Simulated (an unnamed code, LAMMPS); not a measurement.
# Li+ FSI- in trimethyl phosphate and acetonitrile at 400 K (155 atoms): cost and accuracy of settings, part 2 of 4

One fixed geometry of Li+ FSI- in trimethyl phosphate and acetonitrile at 400 K (155 atoms) is solved on a ladder of settings. A setting counts as converged where the r.m.s. difference of forces stays under 1 % of the r.m.s. force.

unnamed code; Kohn-Sham DFT, PBE+D4, PAW (set soft_2), plane waves.

The cell: 35 C, 24 O, 5 P, 75 H, 11 N, 2 S, 2 F and 1 Li. The network of contacts between molecules at the start is that of the classical potential that made the cell. The density was typed from a rule of thumb and may lie off the real one at this temperature. The Brillouin zone is sampled at Γ only, in a cell whose shortest periodic width is 13 Å.

So far. Step 4 (Cutoff 200 eV): Forces differ from the reference by 633 meV/Å r.m.s., 59 % of their size, far over a tolerance of 1 %; the energy by +1866 meV/atom, the pressure by +1.5 GPa and the gap by -0.12 eV. The setting is coarser than the default on purpose.

**5. Functional BLYP+D4**

BLYP pairs Becke exchange with LYP correlation, a common choice for molecules and liquids; it tends to underbind solids. Besides, the parameters of the dispersion term change with the functional.

This step: Kohn-Sham DFT, BLYP+D4, PAW (set soft_2), plane waves (unnamed code).

input.yaml

```yaml
crystal:
  lattice:
    - [12.60959, 0.0, 0.0]
    - [0.0, 12.60959, 0.0]
    - [0.0, 0.0, 12.60959]
  atoms:
    [... the 155 atom lines of step 3 ...]
kpoints:
  mp_grid: { grid: [1, 1, 1] }
hamiltonian:
  xc: blyp
  dispersion: d4
scf:
  occupations: { method: gaussian, width: 0.025 }
output:
  forces: true
  stress: true
  populations: true
  dos:
    method: { smearing: { sigma: 0.1 } }
    de: 0.1
    projected: { site_lists: { C: [C], F: [F], H: [H], Li: [Li], "N": ["N"] } }
  eigenvalues: true
```

Launch:

```
$ dft run input.yaml --threads 8 --pin off --max-ram 15872MiB --backend cpu --events-out ev --progress --plain --runs-dir out
```

What it wrote:

```text
[...]
Crystal: 155 atoms, lattice volume = 2004.947 Å³
Basis set: ecut = 420 eV, 39127 PW (Γ), exchange–correlation on 180×180×180 points (8 copies of the dense FFT grid, shifted against one another)
Bands: 389, of which v1, the nominal top of the filled ones, is band 234 counted from 1 (233 counted from 0)
Symmetry: 1 space group operations
[...]
k-points: 1
[...]
SCF iter   1: F=—  HF=-35358.983301 eV  |F-HF|=—  |Δ(HF+E_count)|=         —  Δρ=1.05e-2  dr2=1.76e0  ethr=1.77e-3  ⟨swp⟩=6.0  Hψ=1918  notcnv=0  defer=107
[...]
SCF iter  11: F=—  HF=-35358.331505 eV  |F-HF|=—  |Δ(HF+E_count)|=   7.81e-7  Δρ=3.13e-6  dr2=2.34e-7  ethr=2.12e-10  ⟨swp⟩=3.0  Hψ=477  notcnv=0  defer=150
SCF iter  12: F=-35358.331505 eV  HF=-35358.331505 eV  |F-HF|=1.69e-9  |Δ(HF+E_count)|=   9.18e-8  Δρ=1.30e-6  dr2=4.07e-8  ethr=2.14e-11  ⟨swp⟩=19.0  Hψ=3156  notcnv=0
[...]
SCF 1 converged in 12 iterations: F = -35358.331505 eV  dr2 = 4.07e-8
[...]
SCF converged after 12 iterations
Free energy (F): -35358.331505 eV
[...]
Internal energy: -35358.331505 eV  (E = F + TS)
E sigma→0 (E₀):  -35358.331505 eV
Fermi energy:    0.823125 eV
[...]
Σ components = -35358.331505   (vs F -35358.331505, Δ=0.00e0)
--- Forces (eV/Å), atoms counted from 1 ---
  atom   1  C     -0.17695607    -1.17580098     0.85624201
  atom   2  O      1.31498486     1.01807169     0.73738532
  atom   3  P     -1.24191849     0.53909040    -0.18867797
  atom   4  O     -0.15716306     0.78003112    -0.82309744
[...]
atom 155  Li     0.23280857    -0.21307076    -0.32071990
  max |Σ_I F_I| component: 1.51e-4 eV/Å
--- Stress (GPa, compression-positive) ---
        0.667832      -0.273032      -0.046420
       -0.273033       0.115380       0.014525
       -0.046417       0.014523       1.354088
  P = ⅓ Tr σ = 0.7124 GPa (7.124 kbar)
--- Band table (eV) ---
[...]
--- Löwdin populations: 155 sites ---
  site symbol       q [e]
     0      C      4.2016
     1      O      6.5554
     2      P      2.8962
[...]
154     Li      2.2430
  spilling = 0.017328 (of n_electrons = 468.000000)
```

Wall time 14 s (8 threads of Intel Xeon Platinum 8488C (Sapphire Rapids), shared host); peak memory 2.8 GiB; 98 s of CPU time.

Forces differ from the reference by 141 meV/Å r.m.s., 13 % of their size; the pressure by -0.040 GPa and the gap by +0.030 eV. The program warns that the dispersion model switches parameters near this geometry, so part of the change in forces and pressure may be an artefact.

**6. Support functions high**

With localised support functions most steps grow linearly with size, though the diagonalisation grows faster unless the density matrix is cut; this run measures error and cost at this size.

This step: Kohn-Sham DFT, PBE+D4, PAW (set soft_2), localised support functions (high) (unnamed code).

input.yaml, the sections that differ from step 5:

```yaml
hamiltonian:
  xc: pbe
  dispersion: d4
scf:
  occupations: { method: gaussian, width: 0.025 }
  eigensolver: { kind: { support_functions: { accuracy: high } } }
  max_iter: 150
output:
  forces: true
  stress: true
  populations: true
  dos:
    method: { smearing: { sigma: 0.15 } }
    de: 0.1
    projected: { site_lists: { C: [C], F: [F], H: [H], Li: [Li], "N": ["N"] } }
  eigenvalues: true
# crystal, kpoints: as in step 5
```

What it wrote:

```text
Warning: scf.eigensolver.kind.support_functions: disabling space-group detection — the functions' gradient is summed over unrotated k-points, so no spatial operation reduces the k-mesh or symmetrises the density; time reversal is kept, so that k and −k are solved as one point where they differ and the mesh holds both, and exact exchange and, on two spinor components, a DFT+U term hold to it where the run has them: [...]
Warning: basis.ecutwfc = 795 eV, auto-derived: no grid that the accuracy of the support functions lays serves the files at the lower one that their records recommend; a deck with other species or settings can derive another value
settings of this run that can trade accuracy for cost: scf.eigensolver.kind.support_functions [...]
Engine: dft, x86_64-unknown-linux-gnu
Pseudopotentials: kind: paw
Pseudopotential: C, paw, valence charge 4, recommended cutoff 420 eV (normal), C.paw
Pseudopotential: O, paw, valence charge 6, recommended cutoff 420 eV (normal), O.paw
Pseudopotential: P, paw, valence charge 5, recommended cutoff 420 eV (normal), P.paw
Pseudopotential: H, paw, valence charge 1, recommended cutoff 420 eV (normal), H.paw
Pseudopotential: N, paw, valence charge 5, recommended cutoff 420 eV (normal), N.paw
Pseudopotential: S, paw, valence charge 6, recommended cutoff 420 eV (normal), S.paw
Pseudopotential: F, paw, valence charge 7, recommended cutoff 420 eV (normal), F.paw
Pseudopotential: Li, paw, valence charge 3, recommended cutoff 420 eV (normal), Li.paw
[... 5 lines on functional and potentials left out ...]
Error: memory limit exceeded: the `scf loop` phase needs 18.23 GiB against the run's memory maximum of 15.50 GiB; largest carriers: support functions 12.03 GiB, kept support functions 2.23 GiB, density mixer 1.20 GiB, ion tables 1.12 GiB, unmodelled-tail allowance 0.47 GiB; [...]
with nothing else changed it takes a maximum of at least 18.23 GiB, with nothing to spare, and 20.06 GiB leaves up to a tenth: --max-ram 20.06GiB where that set the maximum, else more of the term that did, and with no share typed, where 20.06 GiB is over 0.88 of the host's memory or its container's limit, [...]
```

The job ended after 6.4 s (8 threads; peak memory 1.1 GiB).

The run ended with an error.

The program's message: “Error: memory limit exceeded: the `scf loop` phase needs 18.23 GiB against the run's memory maximum of 15.50 GiB; largest carriers: support functions 12.03 GiB, kept support functions 2.23 GiB, densit …”

The refusal is over memory: the job needs 18.23 GiB where 15.50 GiB were allowed.

**7. Support functions high**

After the refusal for memory the run is tried again with basis.xc_grid typed, in the hope of saving memory. Against the reference, the basis becomes support functions and the exchange-correlation grid changes.

Changes to input.yaml since step 6:

```diff
@@ -25 +25,3 @@
   eigenvalues: true
+basis:
+  xc_grid: 1
```

What it wrote:

```text
Warning: scf.eigensolver.kind.support_functions: disabling space-group detection — the functions' gradient is summed over unrotated k-points, so no spatial operation reduces the k-mesh or symmetrises the density; time reversal is kept, so that k and −k are solved as one point where they differ and the mesh holds both, and exact exchange and, on two spinor components, a DFT+U term hold to it where the run has them: [...]
Warning: basis.ecutwfc = 795 eV, auto-derived: no grid that the accuracy of the support functions lays serves the files at the lower one that their records recommend; a deck with other species or settings can derive another value
Warning: support functions under the default level of basis.xc_grid: at basis.xc_grid: 1 exchange and correlation are summed on fewer points, where forces can miss the bounds of the functions' level; take no difference of energies between a run at 1 and one at another level, and run at basis.xc_grid: [...]
settings of this run that can trade accuracy for cost: scf.eigensolver.kind.support_functions [...]
Engine: dft, x86_64-unknown-linux-gnu
Pseudopotentials: kind: paw
Pseudopotential: C, paw, valence charge 4, recommended cutoff 420 eV (normal), C.paw
Pseudopotential: O, paw, valence charge 6, recommended cutoff 420 eV (normal), O.paw
Pseudopotential: P, paw, valence charge 5, recommended cutoff 420 eV (normal), P.paw
Pseudopotential: H, paw, valence charge 1, recommended cutoff 420 eV (normal), H.paw
Pseudopotential: N, paw, valence charge 5, recommended cutoff 420 eV (normal), N.paw
Pseudopotential: S, paw, valence charge 6, recommended cutoff 420 eV (normal), S.paw
Pseudopotential: F, paw, valence charge 7, recommended cutoff 420 eV (normal), F.paw
Pseudopotential: Li, paw, valence charge 3, recommended cutoff 420 eV (normal), Li.paw
[... 5 lines on functional and potentials left out ...]
Error: memory limit exceeded: the `scf loop` phase needs 18.13 GiB against the run's memory maximum of 15.50 GiB; largest carriers: support functions 12.03 GiB, kept support functions 2.23 GiB, density mixer 1.20 GiB, iteration grids 0.76 GiB, ion tables 0.76 GiB; wavefunction blocks cannot be spilled: a run on support functions holds no wavefunction block
with nothing else changed it takes a maximum of at least 18.14 GiB, with nothing to spare, and 19.95 GiB leaves up to a tenth: --max-ram 19.95GiB where that set the maximum, else more of the term that did, and with no share typed, where 19.95 GiB is over 0.88 of the host's memory or its container's limit, [...]
```

It took 6.4 s on 8 threads; peak memory 0.99 GiB.

The run ended with an error.

The program's message: “Error: memory limit exceeded: the `scf loop` phase needs 18.13 GiB against the run's memory maximum of 15.50 GiB; largest carriers: support functions 12.03 GiB, kept support functions 2.23 GiB, densit …”

The refusal is over memory: the job needs 18.13 GiB where 15.50 GiB were allowed.

**8. Functional PBEsol+D4**

PBEsol restores the gradient expansion of exchange for slowly varying densities and usually gives shorter bonds in solids than PBE. Besides, the parameters of the dispersion term change with the functional.

This step: Kohn-Sham DFT, PBEsol+D4, PAW (set soft_2), plane waves (unnamed code).

input.yaml, the sections that differ from step 7:

```yaml
hamiltonian:
  xc: pbesol
  dispersion: d4
scf:
  occupations: { method: gaussian, width: 0.025 }
output:
  forces: true
  stress: true
  populations: true
  dos:
    method: { smearing: { sigma: 0.08 } }
    de: 0.1
    projected: { site_lists: { C: [C], F: [F], H: [H], Li: [Li], "N": ["N"] } }
  eigenvalues: true
# crystal, kpoints: as in step 7
# basis: removed
```

What it wrote:

```text
[...]
Crystal: 155 atoms, lattice volume = 2004.947 Å³
Basis set: ecut = 420 eV, 39127 PW (Γ), exchange–correlation on 180×180×180 points (8 copies of the dense FFT grid, shifted against one another)
Bands: 389, of which v1, the nominal top of the filled ones, is band 234 counted from 1 (233 counted from 0)
Symmetry: 1 space group operations
[...]
k-points: 1
[...]
SCF iter   1: F=—  HF=-34705.117777 eV  |F-HF|=—  |Δ(HF+E_count)|=         —  Δρ=6.63e-3  dr2=9.66e-1  ethr=1.77e-3  ⟨swp⟩=7.0  Hψ=1904  notcnv=0  defer=114
[...]
SCF iter  11: F=—  HF=-34704.883624 eV  |F-HF|=—  |Δ(HF+E_count)|=   2.50e-7  Δρ=2.67e-6  dr2=1.43e-7  ethr=2.14e-11  ⟨swp⟩=18.0  Hψ=3023  notcnv=0
SCF iter  12: F=-34704.883624 eV  HF=-34704.883624 eV  |F-HF|=4.61e-9  |Δ(HF+E_count)|=   2.11e-8  Δρ=8.33e-7  dr2=1.54e-8  ethr=2.14e-11  ⟨swp⟩=4.0  Hψ=1036  notcnv=0
SCF 1 converged in 12 iterations: F = -34704.883624 eV  dr2 = 1.54e-8
[...]
SCF converged after 12 iterations
Free energy (F): -34704.883624 eV
[...]
Internal energy: -34704.883624 eV  (E = F + TS)
E sigma→0 (E₀):  -34704.883624 eV
Fermi energy:    0.643265 eV
[...]
Σ components = -34704.883624   (vs F -34704.883624, Δ=0.00e0)
--- Forces (eV/Å), atoms counted from 1 ---
  atom   1  C     -0.10013944    -0.47175466     1.16986258
  atom   2  O      1.57965706     0.78289216     0.66027551
  atom   3  P     -1.52048908     0.60952506    -0.28083232
  atom   4  O     -0.33054495     0.92769571    -0.95200030
[...]
atom 155  Li     0.26732364    -0.21065551    -0.33113041
  max |Σ_I F_I| component: 8.79e-5 eV/Å
--- Stress (GPa, compression-positive) ---
        0.393960      -0.335723      -0.111187
       -0.335723      -0.414503       0.079587
       -0.111188       0.079588       0.683327
  P = ⅓ Tr σ = 0.2209 GPa (2.209 kbar)
--- Band table (eV) ---
[...]
--- Löwdin populations: 155 sites ---
  site symbol       q [e]
     0      C      4.2457
     1      O      6.5354
     2      P      2.9478
[...]
154     Li      2.2451
  spilling = 0.016831 (of n_electrons = 468.000000)
```

The job ended after 14 s (8 threads; peak memory 2.8 GiB; 100 s of CPU time).

Forces differ from the reference by 125 meV/Å r.m.s., 12 % of their size; the pressure by -0.53 GPa and the gap by +0.029 eV.

**9. Accuracy high**

The program's preset is set to high. The cutoff stays at 420 eV, so this doesn't test the plane-wave basis.

This step: Kohn-Sham DFT, PBE+D4, PAW (set soft_2), plane waves (unnamed code).

Changes to input.yaml since step 8:

```diff
@@ -10,3 +10,3 @@
 hamiltonian:
-  xc: pbesol
+  xc: pbe
   dispersion: d4
@@ -19,3 +19,3 @@
   dos:
-    method: { smearing: { sigma: 0.08 } }
+    method: { smearing: { sigma: 0.1 } }
     de: 0.1
@@ -23 +23,2 @@
   eigenvalues: true
+accuracy: high
```

What it wrote:

```text
[...]
Crystal: 155 atoms, lattice volume = 2004.947 Å³
Basis set: ecut = 420 eV, 39127 PW (Γ), exchange–correlation on 200×200×200 points (8 copies of the dense FFT grid, shifted against one another)
Bands: 389, of which v1, the nominal top of the filled ones, is band 234 counted from 1 (233 counted from 0)
Symmetry: 1 space group operations
[...]
k-points: 1
[...]
SCF iter   1: F=—  HF=-35224.845756 eV  |F-HF|=—  |Δ(HF+E_count)|=         —  Δρ=4.04e-3  dr2=6.04e-1  ethr=1.77e-3  ⟨swp⟩=6.0  Hψ=1918  notcnv=0  defer=110
[...]
SCF iter  13: F=—  HF=-35224.690908 eV  |F-HF|=—  |Δ(HF+E_count)|=   1.90e-9  Δρ=3.29e-7  dr2=2.58e-9  ethr=4.33e-12  ⟨swp⟩=2.0  Hψ=443  notcnv=0
SCF iter  14: F=-35224.690908 eV  HF=-35224.690908 eV  |F-HF|=5.82e-10  |Δ(HF+E_count)|=  1.67e-10  Δρ=2.05e-7  dr2=9.31e-10  ethr=1.00e-12  ⟨swp⟩=5.0  Hψ=1308  notcnv=0
[...]
SCF 1 converged in 14 iterations: F = -35224.690908 eV  dr2 = 9.31e-10
[...]
SCF converged after 14 iterations
Free energy (F): -35224.690908 eV
[...]
Internal energy: -35224.690908 eV  (E = F + TS)
E sigma→0 (E₀):  -35224.690908 eV
Fermi energy:    0.635403 eV
[...]
Σ components = -35224.690908   (vs F -35224.690908, Δ=0.00e0)
--- Forces (eV/Å), atoms counted from 1 ---
  atom   1  C     -0.11223648    -0.81361970     1.02641132
  atom   2  O      1.35990857     0.87919505     0.67978589
  atom   3  P     -1.42726631     0.56092532    -0.24266177
  atom   4  O     -0.16876751     0.77914676    -0.82811352
[...]
atom 155  Li     0.25420899    -0.20255005    -0.33466725
  max |Σ_I F_I| component: 3.54e-5 eV/Å
--- Stress (GPa, compression-positive) ---
        0.796804      -0.305882      -0.085583
       -0.305882       0.137714       0.002364
       -0.085584       0.002366       1.323649
  P = ⅓ Tr σ = 0.7527 GPa (7.527 kbar)
--- Band table (eV) ---
[...]
--- Löwdin populations: 155 sites ---
  site symbol       q [e]
     0      C      4.2257
     1      O      6.5432
     2      P      2.9272
[...]
154     Li      2.2407
  spilling = 0.017147 (of n_electrons = 468.000000)
```

It took 16 s on 8 threads; peak memory 2.9 GiB; 1.9 min of CPU time.

Forces differ from the reference by 0.023 meV/Å r.m.s., 0.0021 % of their size, well within a tolerance of 1 %.

(Part 2 of 4 ends here.)

[Logs are printed without paths, hosts, clocks, repeated set-up lines and the standing remarks that a program may print on its own settings, such as how far it seeks lower states.]

[Hosts, paths, dates, database ids (printed as entryN), source tags and the programs' standing remarks are cut or masked in the printed files.]
